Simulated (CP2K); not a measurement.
Consider cyclopentadiene at its PBE geometry (Å).

```xyz
11

C    -0.6282   -0.9286    0.0612
C    -1.0535    0.4568   -0.3368
C     0.0213    1.2813   -0.2750
C     1.1947    0.5155    0.1553
C     0.8367   -0.7769    0.3579
H    -0.8148   -1.6650   -0.7405
H    -1.1909   -1.2988    0.9367
H    -2.0667    0.7267   -0.6229
H     0.0283    2.3450   -0.5062
H     2.1909    0.9334    0.2892
H     1.4822   -1.5894    0.6811
```

Method: CP2K XAS_TDP, all-electron GAPW, PBEh(45%), aug-cc-pVDZ, TDA, GW2X-corrected core level, no relativity.

Q: Predict the bright core excitations at the C K edge.

Leading lines: C1 290.14 eV, C2 286.53 eV and C3 287.15 eV. The leading line of an atom is its first one with 35 % of the strongest within 2.5 eV of its lowest line over the strength cut. Core ionisation energies at this level: C2 291.53, C3 291.79 and C1 292.11 eV.

The first six lines of each atom with a strength over 0.0015:

| atom | energy (eV) | states | strength, one atom | above the computed threshold |
| --- | --- | --- | --- | --- |
| C1 (bonded to 2 C and 2 H) | 290.14 | 1 | 0.0096 |  |
|  | 290.81 | 1 | 0.0216 |  |
|  | 292.88 | 1 | 0.0119 | yes |
|  | 292.96 | 1 | 0.0066 | yes |
|  | 293.08 | 1 | 0.0153 | yes |
|  | 293.33 | 1 | 0.0284 | yes |
| C2 (bonded to 2 C and H), 2 alike | 286.53 | 1 | 0.0481 |  |
|  | 289.76 | 1 | 0.0081 |  |
|  | 290.62 | 1 | 0.0023 |  |
|  | 291.01 | 1 | 0.0029 |  |
|  | 291.59 | 1 | 0.0023 | yes |
|  | 292.20 | 1 | 0.0030 | yes |
| C3 (bonded to 2 C and H), 2 alike | 287.15 | 1 | 0.0424 |  |
|  | 290.07 | 1 | 0.0086 |  |
|  | 290.24 | 1 | 0.0143 |  |
|  | 290.90 | 1 | 0.0028 |  |
|  | 291.82 | 1 | 0.0033 | yes |
|  | 292.31 | 1 | 0.0023 | yes |

Lines are vertical, at one geometry, with no vibrational structure. GW2X ionisation energies and lines can be off by 1 to 2 eV either way, and a good line position may hide errors that cancel. These values hold no scalar relativity, about 0.1 eV for C 1s. Rydberg lines, and the discretised continuum above threshold, depend on the basis and the box.

Run time: 29 s on 4 threads of Arm Neoverse N1, shared host (CP2K, core-level spectrum, PBEh(45%), all-electron, C5H6, 11 atoms, basis aug-cc-pVDZ).

[Banner, clock and machine lines of the logs are left out without a mark of their own.]

[Logs are printed without paths, hosts, clocks, repeated set-up lines and the standing remarks that a program may print on its own settings, such as how far it seeks lower states.]

[Hosts, paths, dates, database ids (printed as entryN), source tags and the programs' standing remarks are cut or masked in the printed files.]
